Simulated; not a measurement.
## 2H-WSe2 bilayer, 2H (AA'): dipole of the cell against applied field, fitted and tested on a withheld row

System: 2H-WSe2 bilayer, 2H (AA'), 4 Se and 2 W in the cell. Cell as run: a = 3.282, b = 3.282, c = 27.772 Å, angles 90.0, 90.0, 120.0°, 6 atoms. From the study “2H-WSe2 bilayer (2H stacking) in a perpendicular field”.

Method: plane-wave DFT, PBE-D3(BJ), built-in PAW; response to a field along the normal, atoms held. The program's warnings: xc potential rough in thin density. Semilocal functionals give gaps that are too small, and excitons are not included. Spin-orbit coupling is left out, which matters for the bands of elements this heavy.

The table, with one value held back:

```csv
applied field (V/Å),dipole of the cell (e·Å)
-0.4,?
-0.3,-0.1735
-0.2,-0.1157
-0.1,-0.0578
-0.05,-0.0289
0,0.0000
0.05,0.0289
0.1,0.0578
0.2,0.1157
0.3,0.1735
0.4,0.2315
```

Q: Fit the rows given and predict the dipole of the cell at applied field = -0.4 V/Å.

**Law.** In a weak field the induced dipole is proportional to the field, so the points should lie on a straight line whose intercept is the permanent dipole. In symbols, p = c0 + c1 F, with dipole of the cell in e·Å.

**Fit.** Least squares on 10 rows: the means are 0.04 for F and 0.02315 for the value; the sums about the means are Sxx = 0.429 and Sxy = 0.24817. So c1 = Sxy/Sxx = 0.578485 and c0 = 0.02315 − c1 × 0.04 = 1.0606e-5.

```csv
applied field (V/Å),computed,fit,computed − fit
-0.3,-0.1735,-0.17353,0.00003
-0.2,-0.1157,-0.11569,-0.00001
-0.1,-0.0578,-0.05784,0.00004
-0.05,-0.0289,-0.02891,0.00001
0,0.0000,0.00001,-0.00001
0.05,0.0289,0.02893,-0.00003
0.1,0.0578,0.05786,-0.00006
0.2,0.1157,0.11571,-0.00001
0.3,0.1735,0.17356,-0.00006
0.4,0.2315,0.23140,0.00010
```

The slope, 0.578 e Å²/V, is the response of the cell; times 14.40 eV Å it is a polarisability volume α of 8.33 Å³. Over the cell's area of 9.33 Å², 4πα/A = 11.2 Å, which in a slab model is d (1 − 1/ε).

**Prediction.** At applied field = -0.4 V/Å the law predicts -0.23138 e·Å. The computed value is -0.2315 e·Å, 0.00012 below the prediction (0.1 % of it). The row lies beyond the fitted rows, so this is an extrapolation. The miss is 2.6 times the rms residual of the fit, 0.00004.

Wall times in the study that this comes from, which may hold more runs than are used here (PBE-D3(BJ), WSe2, 6 atoms, k-mesh 18×18×1, cutoff 420 eV), all on 4 threads of Intel Xeon at 2.70GHz, shared host:

| run | runs | wall time |
| --- | --- | --- |
| SCF, bands and DOS | 1 | 25 s |
| SCF and bands | 10 | 26 to 32 s each |

[Logs are printed without paths, hosts, clocks, repeated set-up lines and the standing remarks that a program may print on its own settings, such as how far it seeks lower states.]

[Hosts, paths, dates, database ids (printed as entryN), source tags and the programs' standing remarks are cut or masked in the printed files.]

[Maps of the electrostatic potential energy from the program leave out the sawtooth potential of an applied field or a dipole correction, so their vacuum need not be flat; planar profiles and work functions include it.]
